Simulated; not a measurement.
## Simulated STM of 1T-VSeTe, 2 layers, AA

Wanted: filled- and empty-state images of 1T-VSeTe, 2 layers, AA.

Method: plane-wave DFT, LDA, built-in PAW, in the first sound run; inputs show where later runs differ.

## 1. The structure

The cell holds 6 atoms: 2 Te, 2 V and 2 Se. Cell: a = 3.465 Å, b = 3.465 Å, c = 51.764 Å, α = 90.0°, β = 90.0°, γ = 120.0°. Vacuum lies along c.

## 2. Relaxation

The starting cell is a guess, so the in-plane lattice and the atoms are relaxed first, with the slab cut off from its images along the normal.

input.yaml

```yaml
crystal:
  lattice:
    - [3.465, 0.0, 0.0]
    - [-1.7325, 3.0007780241, 0.0]
    - [0.0, 0.0, 51.7640912082]
  atoms:
    - { symbol: Te, position: [0.6666666667, 0.3333333333, 0.3998911121] }
    - { symbol: V, position: [0.0, 0.0, 0.4370992647], spin: 1.0 }
    - { symbol: Se, position: [0.3333333333, 0.6666666667, 0.4690905421] }
    - { symbol: Te, position: [0.6666666667, 0.3333333333, 0.5309094579] }
    - { symbol: V, position: [0.0, 0.0, 0.5681176106], spin: 1.0 }
    - { symbol: Se, position: [0.3333333333, 0.6666666667, 0.6001088879] }
  periodic: [true, true, false]
magnetization:
  spin_polarized: true
kpoints:
  mp_grid: { grid: [9, 9, 1] }
hamiltonian:
  xc: lda
scf:
  occupations: { method: fermi_dirac, width: 0.05 }
  convergence: { dr2_threshold: 1.0e-09 }
relax:
  f_tol: 0.015
  max_steps: 90
  cell: {}
output:
  write_potential: true
  write_density: true
  volumetric_format: npy
```

Run with:

```
$ dft run input.yaml --threads 4 --pin off --max-ram 6144MiB --backend cpu --events-out ev --progress --plain --runs-dir out
```

Numbers of over 12 decimals in the logs are rounded to 6 here.

The log of the run:

```text
Warning: relax.cell: scf.convergence.dr2_threshold = 1e-9 eV is looser than the 1.44684225338e-10 eV advised for a relaxation that steers and ends on the stress (1e-10 eV for each atom of the cell: 6, times the square of relax.cell.stress_2d_tol = 0.05 N/m over 20.4 Å (the atoms' height at the walk's start and 5 Å past either face), 2.455e-2 GPa, over a crystal's default 0.05). What an SCF threshold leaves in a stress goes as its square root, and in the free energy as the threshold itself, and one threshold admits the most on a small cell: [figures from the program's tests cut] Set scf.convergence.dr2_threshold to 1.44684225338e-10 eV or tighter. [rest of the remark cut]
Engine: dft, aarch64-unknown-linux-gnu
Pseudopotentials: kind: paw
Pseudopotential: Te, paw, valence charge 16, recommended cutoff 420 eV (normal), Te.paw
Pseudopotential: V, paw, valence charge 13, recommended cutoff 420 eV (normal), V.paw
Pseudopotential: Se, paw, valence charge 16, recommended cutoff 420 eV (normal), Se.paw
Functional definition: SPW92
  exchange = slater_x
  correlation = pw_c
Crystal: 6 atoms, lattice volume = 538.227 Å³
Basis set: ecut = 420 eV, 10499 PW (Γ)
Bands: 56, of which v1, the nominal top of the filled ones, is band 45 counted from 1 (44 counted from 0)
Symmetry: 6 space group operations
Space group: P3m1 (ITA 156), of the structure as read, at distance tolerance 8.1e-5 Å
Magnetic group: BNS 156.49 (UNI 1279), of the structure as read, at distance tolerance 8.1e-5 Å
k-points: 12 of 81 (time reversal used)
Non-local potential: Te, projectors of the file, l = 0: 2, l = 1: 2, l = 2: 2, l = 3: 2
Non-local potential: V, projectors of the file, l = 0: 3, l = 1: 2, l = 2: 3, l = 3: 1
Non-local potential: Se, projectors of the file, l = 0: 2, l = 1: 2, l = 2: 3, l = 3: 1
PAW form: soft (Blöchl's): semilocal exchange-correlation on the pseudo side does not see the compensation charge
PAW frozen core: Te, regenerated for the run's functional, and the local potential with it (the file was generated under x = pbe(κ = 0.804, μ = 0.219515), c = pbe(β = 0.066725))
PAW frozen core: V, regenerated for the run's functional, and the local potential with it (the file was generated under x = pbe(κ = 0.804, μ = 0.219515), c = pbe(β = 0.066725))
PAW frozen core: Se, regenerated for the run's functional, and the local potential with it (the file was generated under x = pbe(κ = 0.804, μ = 0.219515), c = pbe(β = 0.066725))
PAW one-centre angular grid: Te, 590 points (default); XC on 64 Gauss nodes
PAW one-centre angular grid: V, 590 points (default); XC on 64 Gauss nodes
PAW one-centre angular grid: Se, 590 points (default); XC on 64 Gauss nodes
Initial density: superposition of atomic densities (neutral atoms: chi_scale 0, normalization atom)
Starting moments: Σ|m| = 2 μB on 2 of 6 sites
Initial wavefunctions: pseudopotential atomic-orbital guess
Functional: x = slater, c = lda
SCF iter   1: F=—  HF=-30144.847786 eV  |F-HF|=—  |Δ(HF+E_count)|=         —  Δρ=1.07e-2 (↑1.07e-2 ↓8.44e-3)  dr2=4.72e0  dr2_m=4.51e-2  M=1.580 μB ∫|m|=1.983 μB  β_m=0.30  ethr=3.10e-3  ⟨swp⟩=17.4  Hψ=8269  notcnv=0  defer=2
Mixer restart at iter 1: flushing history
preconditioner: auto → LDOS  [metal: Δε(μ)=0.080 eV  Ē_g=7.228 eV  σ=0.050 eV  W_gap=0.38  n_scr=32 (ndim 8)  ℏωp=9.3 eV  f_vac=0.722  D(μ)=2.47/eV (n_scr^D=14)]
spin=Collinear: LDOS preconditioning applied to the charge; magnetization (m = ρ↑ − ρ↓) channel mixes plain (no charge-response kernel on spin).
SCF iter   2: F=—  HF=-30143.935000 eV  |F-HF|=—  |Δ(HF+E_count)|=   9.13e-1  Δρ=5.64e-3 (↑5.64e-3 ↓4.81e-3)  dr2=6.94e-1  dr2_m=1.82e-2  M=1.599 μB ∫|m|=2.016 μB  β_m=0.39  ethr=3.10e-3  ⟨swp⟩=3.5  Hψ=2383  notcnv=0  defer=46
SCF iter   3: F=—  HF=-30143.831822 eV  |F-HF|=—  |Δ(HF+E_count)|=   1.03e-1  Δρ=2.15e-3 (↑2.09e-3 ↓2.15e-3)  dr2=6.26e-2  dr2_m=4.17e-3  M=1.599 μB ∫|m|=2.033 μB  β_m=0.57  ethr=7.71e-4  ⟨swp⟩=3.0  Hψ=2324  notcnv=0  defer=46
SCF iter   4: F=—  HF=-30143.884886 eV  |F-HF|=—  |Δ(HF+E_count)|=         —  Δρ=5.71e-4 (↑5.71e-4 ↓5.57e-4)  dr2=7.42e-3  dr2_m=7.11e-4  M=1.571 μB ∫|m|=2.001 μB  β_m=0.57  ethr=6.96e-5  ⟨swp⟩=3.2  Hψ=2759  notcnv=0  defer=46
SCF iter   5: F=—  HF=-30143.888221 eV  |F-HF|=—  |Δ(HF+E_count)|=   3.34e-3  Δρ=2.30e-4 (↑2.11e-4 ↓2.30e-4)  dr2=5.67e-4  dr2_m=1.02e-4  M=1.572 μB ∫|m|=2.004 μB  β_m=0.64  ethr=8.25e-6  ⟨swp⟩=3.4  Hψ=2540  notcnv=0  defer=45
SCF iter   6: F=—  HF=-30143.888597 eV  |F-HF|=—  |Δ(HF+E_count)|=   3.76e-4  Δρ=1.04e-4 (↑9.53e-5 ↓1.04e-4)  dr2=1.09e-4  dr2_m=2.49e-5  M=1.571 μB ∫|m|=2.003 μB  β_m=0.76  ethr=6.30e-7  ⟨swp⟩=3.2  Hψ=2329  notcnv=0  defer=45
SCF iter   7: F=—  HF=-30143.888703 eV  |F-HF|=—  |Δ(HF+E_count)|=   1.06e-4  Δρ=6.48e-5 (↑6.48e-5 ↓5.32e-5)  dr2=2.30e-5  dr2_m=1.12e-5  M=1.571 μB ∫|m|=2.002 μB  β_m=0.69  ethr=1.21e-7  ⟨swp⟩=2.9  Hψ=2177  notcnv=0  defer=45
SCF iter   8: F=—  HF=-30143.888735 eV  |F-HF|=—  |Δ(HF+E_count)|=   3.19e-5  Δρ=1.39e-5 (↑1.28e-5 ↓1.39e-5)  dr2=6.89e-7  dr2_m=7.30e-7  M=1.571 μB ∫|m|=2.002 μB  β_m=0.74  ethr=2.56e-8  ⟨swp⟩=3.0  Hψ=2455  notcnv=0  defer=45
SCF iter   9: F=—  HF=-30144.185609 eV  |F-HF|=—  |Δ(HF+E_count)|=         —  Δρ=1.55e-2 (↑1.55e-2 ↓1.52e-2)  dr2=9.90e-3  dr2_m=1.16e0  M=0.318 μB ∫|m|=1.459 μB  β_m=1.00  ethr=7.66e-10  ⟨swp⟩=3.3  Hψ=2812  notcnv=0  defer=45
Mixer restart at iter 9: flushing history
SCF iter  10: F=—  HF=-30143.890630 eV  |F-HF|=—  |Δ(HF+E_count)|=   2.95e-1  Δρ=3.21e-3 (↑2.70e-3 ↓3.21e-3)  dr2=1.16e-2  dr2_m=4.28e-2  M=0.164 μB ∫|m|=1.718 μB  β_m=0.74  ethr=5.56e-5  ⟨swp⟩=3.0  Hψ=2646  notcnv=0  defer=45
SCF iter  11: F=—  HF=-30143.888069 eV  |F-HF|=—  |Δ(HF+E_count)|=   2.56e-3  Δρ=1.83e-3 (↑1.83e-3 ↓1.63e-3)  dr2=6.69e-4  dr2_m=1.46e-2  M=0.112 μB ∫|m|=1.818 μB  β_m=0.87  ethr=1.28e-5  ⟨swp⟩=3.4  Hψ=2718  notcnv=0  defer=42
SCF iter  12: F=—  HF=-30143.889927 eV  |F-HF|=—  |Δ(HF+E_count)|=   1.86e-3  Δρ=1.26e-3 (↑5.22e-4 ↓1.26e-3)  dr2=1.27e-2  dr2_m=2.95e-3  M=0.044 μB ∫|m|=1.942 μB  β_m=0.77  ethr=7.43e-7  ⟨swp⟩=4.5  Hψ=3460  notcnv=0  defer=42
SCF iter  13: F=—  HF=-30143.886776 eV  |F-HF|=—  |Δ(HF+E_count)|=   3.15e-3  Δρ=1.69e-4 (↑1.69e-4 ↓1.49e-4)  dr2=1.68e-4  dr2_m=1.09e-4  M=0.036 μB ∫|m|=1.969 μB  β_m=0.65  ethr=7.43e-7  ⟨swp⟩=4.0  Hψ=3392  notcnv=0  defer=42
SCF iter  14: F=—  HF=-30143.886725 eV  |F-HF|=—  |Δ(HF+E_count)|=   5.15e-5  Δρ=5.13e-5 (↑4.34e-5 ↓5.13e-5)  dr2=1.17e-5  dr2_m=1.08e-5  M=0.038 μB ∫|m|=1.963 μB  β_m=0.62  ethr=1.86e-7  ⟨swp⟩=3.1  Hψ=2374  notcnv=0  defer=42
[...]
SCF iter  15: F=—  HF=-30144.897939 eV  |F-HF|=—  |Δ(HF+E_count)|=         —  Δρ=8.23e-3 (↑8.07e-3 ↓8.23e-3)  dr2=7.49e-3  dr2_m=3.11e-1  M=-0.245 μB ∫|m|=1.385 μB  β_m=1.00  ethr=2.43e-12  ⟨swp⟩=4.2  Hψ=3031  notcnv=0  defer=10
Mixer restart at iter 15: flushing history
SCF iter  16: F=—  HF=-30144.786687 eV  |F-HF|=—  |Δ(HF+E_count)|=   1.11e-1  Δρ=4.17e-3 (↑3.96e-3 ↓4.17e-3)  dr2=6.43e-3  dr2_m=7.73e-2  M=0.058 μB ∫|m|=1.010 μB  β_m=0.95  ethr=5.56e-5  ⟨swp⟩=2.3  Hψ=1953  notcnv=0  defer=52
SCF iter  17: F=—  HF=-30144.771431 eV  |F-HF|=—  |Δ(HF+E_count)|=   1.53e-2  Δρ=1.67e-3 (↑1.67e-3 ↓1.55e-3)  dr2=5.84e-4  dr2_m=1.21e-2  M=0.150 μB ∫|m|=0.876 μB  β_m=0.97  ethr=7.14e-6  ⟨swp⟩=2.7  Hψ=2218  notcnv=0  defer=34
SCF iter  18: F=—  HF=-30144.771800 eV  |F-HF|=—  |Δ(HF+E_count)|=   3.69e-4  Δρ=1.07e-3 (↑7.83e-4 ↓1.07e-3)  dr2=4.82e-3  dr2_m=3.76e-3  M=0.271 μB ∫|m|=0.714 μB  β_m=0.87  ethr=6.48e-7  ⟨swp⟩=4.0  Hψ=3233  notcnv=0  defer=31
SCF iter  19: F=—  HF=-30144.770485 eV  |F-HF|=—  |Δ(HF+E_count)|=   1.31e-3  Δρ=3.88e-4 (↑3.88e-4 ↓3.26e-4)  dr2=1.91e-4  dr2_m=5.82e-4  M=0.301 μB ∫|m|=0.669 μB  β_m=0.90  ethr=6.48e-7  ⟨swp⟩=3.7  Hψ=3197  notcnv=0  defer=16
SCF iter  20: F=—  HF=-30144.770423 eV  |F-HF|=—  |Δ(HF+E_count)|=   6.26e-5  Δρ=1.27e-4 (↑1.27e-4 ↓1.16e-4)  dr2=1.61e-5  dr2_m=6.81e-5  M=0.326 μB ∫|m|=0.633 μB  β_m=0.95  ethr=2.12e-7  ⟨swp⟩=3.0  Hψ=2587  notcnv=0  defer=15
SCF iter  21: F=—  HF=-30144.770423 eV  |F-HF|=—  |Δ(HF+E_count)|=   7.15e-7  Δρ=6.92e-5 (↑6.92e-5 ↓3.84e-5)  dr2=1.44e-5  dr2_m=1.22e-5  M=0.343 μB ∫|m|=0.608 μB  β_m=0.76  ethr=1.79e-8  ⟨swp⟩=4.0  Hψ=3025  notcnv=0  defer=14
SCF iter  22: F=—  HF=-30144.770421 eV  |F-HF|=—  |Δ(HF+E_count)|=   2.75e-6  Δρ=3.77e-5 (↑3.77e-5 ↓3.03e-5)  dr2=2.65e-6  dr2_m=5.36e-6  M=0.342 μB ∫|m|=0.610 μB  β_m=0.84  ethr=1.60e-8  ⟨swp⟩=3.2  Hψ=2470  notcnv=0  defer=14
SCF iter  23: F=—  HF=-30144.770420 eV  |F-HF|=—  |Δ(HF+E_count)|=         —  Δρ=7.82e-6 (↑7.82e-6 ↓6.49e-6)  dr2=1.53e-7  dr2_m=2.21e-7  M=0.339 μB ∫|m|=0.613 μB  ethr=2.94e-9  ⟨swp⟩=3.2  Hψ=2374  notcnv=0  defer=14
Mixer restart at iter 23: flushing history
SCF iter  24: F=—  HF=-30144.770420 eV  |F-HF|=—  |Δ(HF+E_count)|=         —  Δρ=1.40e-7 (↑1.03e-7 ↓1.40e-7)  dr2=4.87e-10  dr2_m=5.45e-12  M=0.339 μB ∫|m|=0.614 μB  β_m=0.84  ethr=2.43e-12  ⟨swp⟩=9.4  Hψ=4632  notcnv=0  defer=10
SCF iter  25: F=—  HF=-30144.770420 eV  |F-HF|=—  |Δ(HF+E_count)|=  2.66e-10  Δρ=1.07e-7 (↑1.07e-7 ↓4.77e-8)  dr2=1.37e-10  dr2_m=9.96e-12  M=0.339 μB ∫|m|=0.614 μB  β_m=0.70  ethr=1.00e-12  ⟨swp⟩=3.2  Hψ=2917  notcnv=0  defer=10
SCF iter  26: F=-30144.770420 eV  HF=-30144.770420 eV  |F-HF|=6.98e-10  |Δ(HF+E_count)|=  1.93e-10  Δρ=2.40e-8 (↑2.01e-8 ↓2.40e-8)  dr2=3.17e-11  dr2_m=2.38e-13  M=0.339 μB ∫|m|=0.614 μB  ethr=1.00e-12  ⟨swp⟩=17.0  Hψ=10471  notcnv=0
the starting moments were not kept: 1 of 2 ended reversed and 1 kept their direction, counting a site from 0.1 of the cell's largest site moment. The largest reversed, site 1 (counted from 0, in the order of the report's site_moments_mub), started with +1.0 μB and closes at -8.2e-2 μB in its sphere.
SCF 8 converged in 26 iterations: F = -30144.770420 eV  dr2 = 3.17e-11
relax step   8: F+E_penalty+E_count = -30144.77042009 eV  Δ(F+E_penalty+E_count) = +1.606e-3 eV  max|allowed force component| = 1.746e-3 eV/Å  Δτ_max = 0.0000 Å  P = -0.017 N/m  Ω = 511.632 Å³  fix = [c, alpha, beta]  reactions: c -0.000 N/m  stress off target by 1.73e-2 N/m on what of the cell is left free  SCF on the basis re-selected at this cell (its energy is not comparable with the rows above)  (26 SCF iters)
basis re-selected at this cell: Δ(F+E_penalty+E_count) = +1.606e-3 eV, ΔP = -0.010 N/m vs the last step (what re-selecting the basis moved, of the pressure what is left beyond the Pulay correction that the steps carried, after the strain that the cell walked since its last selection, with what the two solves' SCF thresholds leave and, on support functions, any second-order correction that the steps lacked; it is no m [...]
WARN: The output density's exchange-correlation potential varies sharply where the density is thin. Do not read a vacuum level from v_tot or v_xc, or from such a field of the output density. On a cell that repeats whose density bears no net charge and no dipole along the vacuum's axis use v_es (v_loc + v_h of the components); under efield.dipole_correction with no amplitude use v_es + v_field, which holds any externa [...]
SCF converged after 26 iterations
Magnetization: 0.3387 μB (45.1693 up, 44.8307 down)
Absolute magnetization: 0.6150 μB (∫|ρ↑−ρ↓|, with the PAW one-centre terms)
Spin contamination: 0.0960 ħ² per cell (⟨S²⟩ above its minimum at these occupations)
Per-site moments (μB) at R_I (Å): [(0.001298, 1.095221), (-0.081834, 1.001070), (-0.00153809, 1.001070), (-0.013982, 1.091174), (0.374556, 1.007632), (0.00214131, 1.007632)]
Free energy (F): -30144.770420 eV
Harris-Foulkes:  -30144.770420 eV  (|F-HF|=6.98e-10)
Internal energy: -30144.729211 eV  (E = F + TS)
E sigma→0 (E₀):  -30144.749816 eV
Entropy (-TS):   -0.041209 eV (-6.868 meV/atom)
Fermi energy:    -4.975151 eV
--- Per-component energies (eV) ---
  E_band       = -3029.394295
  E_kinetic    = 1280.690022
  E_local      = -676509.212482  (includes V_loc(G=0)·N_el)
  E_nonlocal   = -1867.413553
  E_hartree    = 337772.352454
  E_xc         = -716.875654
  E_vxc        = -740.761498  (∫ρ·V_xc dr)
  E_paw        = -14798.656787  (= ΣΔE_a)
  E_vpaw       = -737.399893  (= ΣTr[D̂ρ^β])
  E_aug_tail   = -0.001048  (compensation charges beyond the density's cutoff)
  E_ewald      = 324687.903490
  E_core_change = 6.484347  (= ΣΔE_core)
  E_smearing   = -0.041209  (= −TS)
  E_closure    = 0.000000  (closes the sum)
  Σ components = -30144.770420   (vs F -30144.770420, Δ=0.00e0)
--- Forces (eV/Å), atoms counted from 1 ---
  atom   1  Te     0.00000000     0.00000000     0.00122972
  atom   2  V     -0.00000000    -0.00000000     0.00017359
  atom   3  Se     0.00000000    -0.00000000    -0.00141293
  atom   4  Te     0.00000000     0.00000000    -0.00178607
  atom   5  V     -0.00000000    -0.00000000     0.00076432
  atom   6  Se     0.00000000    -0.00000000     0.00079103
  max |Σ_I F_I| component: 2.40e-4 eV/Å
--- 2D stress c σ (N/m, compression-positive) ---
       -0.017346      -0.000000      -0.000000
       -0.000000      -0.017346      -0.000000
       -0.000000      -0.000000      -0.000000
  P = ½ c Tr σ = -0.0173 N/m
--- Band table (eV; the first three rows and the last of 24) ---
  k-point 0 ↑: bands = [... 41 lower, -5.2437, -5.0955, -5.0618, -5.0618, -4.4164, -3.5619, -3.5619, -3.4111, ... 7 higher]
  k-point 1 ↑: bands = [... 41 lower, -5.6164, -5.4504, -5.2900, -5.1423, -4.7584, -3.8858, -3.5763, -3.5214, ... 7 higher]
  k-point 2 ↑: bands = [... 41 lower, -6.1936, -5.7540, -5.6103, -5.3669, -5.1042, -4.2353, -3.8829, -3.6916, ... 7 higher]
  k-point 11 ↓: bands = [... 41 lower, -7.5740, -7.4684, -7.4085, -4.4805, -4.3177, -4.2752, -4.0736, -4.0644, ... 7 higher]
  the weakly bound empty levels are not read free of the cell's end (no_gap_told)
--- Relaxed structure (7 steps of the walk, 7 accepted, 1 SCFs on fresh bases) ---
  F+E_penalty+E_count = -30144.77042009 eV   max|allowed force component| = 1.746e-3 eV/Å   (the final SCF, on the basis selected at the relaxed cell)
  cell:  # Å, volume = 511.6322 Å³
    - [3.378309, 0.0, 0]
    - [-1.689154, 2.925701, 0]
    - [0, 0, 51.7640912082]
  atoms:
    - { symbol: Te, position: [0.666667, 0.333333, 0.408509] }
    - { symbol: V, position: [6.86689632961529e-18, 0, 0.443310] }
    - { symbol: Se, position: [0.333333, 0.666667, 0.471206] }
    - { symbol: Te, position: [0.666667, 0.333333, 0.528247] }
    - { symbol: V, position: [-5.9153624164338365e-18, 0, 0.562768] }
    - { symbol: Se, position: [0.333333, 0.666667, 0.591178] }
```

Elapsed: 3.7 min, on 4 threads of Arm Neoverse V2, shared host; peak memory 1.5 GiB.

Relaxation path:

| step | energy less that of the first step (eV) | largest force component (eV/Å) | volume (Å³) |
| --- | --- | --- | --- |
| 1 | 0.0000 | 2.0879 | 538.23 |
| 2 | -0.7946 | 0.2766 | 526.40 |
| 3 | -0.8682 | 0.3192 | 507.36 |
| 4 | -0.8746 | 0.2251 | 509.40 |
| 5 | -0.8829 | 0.0308 | 512.94 |
| 6 | -0.8832 | 0.0359 | 511.33 |
| 7 | -0.8833 | 0.0017 | 511.63 |
| 8* | -0.8817 | 0.0017 | 511.63 |

Relaxation steps marked * repeat the geometry before them on a plane-wave basis chosen anew for their cell, so energy and pressure can jump there.

The run keeps the 6 symmetry operations that it works with, so distortions that break them were not tested.

| cell as run | before | after | change |
| --- | --- | --- | --- |
| a (Å) | 3.465 | 3.378 | -2.5 % |
| b (Å) | 3.465 | 3.378 | -2.5 % |

The atoms that moved most (Å, along periodic axes as changes of fractional coordinates times the final cell, across vacuum about the mean position):

| atom | dx | dy | dz | length |
| --- | --- | --- | --- | --- |
| Se6 | 0.000 | 0.000 | -0.462 | 0.462 |
| Te1 | 0.000 | 0.000 | 0.446 | 0.446 |
| V2 | 0.000 | 0.000 | 0.321 | 0.321 |
| V5 | 0.000 | 0.000 | -0.277 | 0.277 |
| Te4 | 0.000 | 0.000 | -0.138 | 0.138 |
| Se3 | 0.000 | 0.000 | 0.109 | 0.109 |

The relaxed structure:

```cif
data_structure
_symmetry_space_group_name_H-M 'P 1'
_symmetry_Int_Tables_number 1
_cell_length_a 3.3783
_cell_length_b 3.3783
_cell_length_c 51.7641
_cell_angle_alpha 90.000
_cell_angle_beta 90.000
_cell_angle_gamma 120.000
_cell_volume 511.63
loop_
_atom_site_label
_atom_site_type_symbol
_atom_site_fract_x
_atom_site_fract_y
_atom_site_fract_z
_atom_site_occupancy
Te1 Te 0.66667 0.33333 0.40851 1
V2 V 0.00000 0.00000 0.44331 1
Se3 Se 0.33333 0.66667 0.47121 1
Te4 Te 0.66667 0.33333 0.52825 1
V5 V 0.00000 0.00000 0.56277 1
Se6 Se 0.33333 0.66667 0.59118 1
```

Numbers from this step:

| Quantity | Value |
| --- | --- |
| energy at zero smearing | -30144.7498 eV |
| total moment | 0.3387 μB |
| site moments | 0.001298, -0.08183, -0.001538, -0.01398, 0.3746, 0.002141 μB |

Site moment by atom:

| atom | site moment (μB) |
| --- | --- |
| Te1 | 0.001 |
| V2 | -0.082 |
| Se3 | -0.002 |
| Te4 | -0.014 |
| V5 | 0.375 |
| Se6 | 0.002 |

The lattice constant a goes from 3.465 to 3.378 Å.

[end of part 1 of 3]

[Logs are printed without paths, hosts, clocks, repeated set-up lines and the standing remarks that a program may print on its own settings, such as how far it seeks lower states.]

[Hosts, paths, dates, database ids (printed as entryN), source tags and the programs' standing remarks are cut or masked in the printed files.]
